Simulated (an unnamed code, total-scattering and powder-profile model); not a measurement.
# Reading a pair distribution function

The sample is crystalline BiP. Simulated PDF in the usual small-box form: Gaussian pair peaks weighted by bi bj/⟨b⟩² (atomic numbers for X-rays), the baseline −4πρ₀r, resolution damping and a Fourier cut at Qmax. Settings: X-ray weights (bi = Z), Uiso Bi 0.0063, P 0.0103 Å², Qmax 18 Å⁻¹, Qdamp 0.04 Å⁻¹, Qbroad 0.02 Å⁻¹, δ₂ 0 Å², r up to 10.0 Å.

```text
 1.00  -0.59   1.20  -0.54   1.40  -0.72   1.60  -0.83
 1.80  -0.83   2.00  -1.10   2.20  -0.99   2.40  -1.30
 2.60  -1.09   2.80   0.60   3.00   1.33   3.20  -1.31
 3.40  -1.72   3.60  -1.60   3.80  -2.14   4.00   5.86
 4.20  10.52   4.40  -1.59   4.60  -1.76   4.80  -2.48
 5.00  -0.00   5.20  -1.27   5.40  -2.49   5.60  -2.20
 5.80   1.51   6.00  -0.22   6.20  -3.28   6.40   0.43
 6.60   1.75   6.80  -2.71   7.00   3.31   7.20  11.64
 7.40  -1.43   7.60  -3.54   7.80  -3.80   8.00  -3.34
 8.20   1.63   8.40   0.40   8.60  -2.26   8.80   1.14
 9.00  -2.05   9.20   6.76   9.40   1.70   9.60  -2.04
 9.80  -1.55  10.00  -2.55
```
(pairs of r in Å and G in Å⁻²)

**Question.** Assign the peaks at low r and give the coordination.

| maximum (Å) | G (Å⁻²) | heaviest pairs near it |
| --- | --- | --- |
| 2.93 | 1.9 | Bi–P 2.925 Å, 6 per Bi on average |
| 4.14 | 12.1 | Bi–Bi 4.137 Å, 12 per Bi on average |

Weights bi bj/⟨b⟩² an atom pair: Bi–Bi 2.87, Bi–P 0.52, P–P 0.09.

Below the shortest distance G follows −4πρ₀r with ρ₀ = 0.0400 Å⁻³, a slope of -0.502 Å⁻³. The cut at Qmax adds ripples of period 2π/Qmax = 0.35 Å.

The structure:

Space group Fm-3m (no. 225), a = 5.8499 Å.

```
site  atom    x  y  z
  4b    Bi  1/2  0  0
  4a     P    0  0  0
```

The structure is made up (other elements in a known structure type) and was relaxed with DFT (PBE) in that symmetry; it need not be stable.

Measured cost: 1.3 s on 4 threads of Intel Xeon Platinum 8488C (Sapphire Rapids), shared host (unnamed code, cell relaxation, PBE, BiP, 2 atoms, k-mesh 8×8×8, cutoff 420 eV).

[Logs are printed without paths, hosts, clocks, repeated set-up lines and the standing remarks that a program may print on its own settings, such as how far it seeks lower states.]

[A formula made up here can match a known compound.]
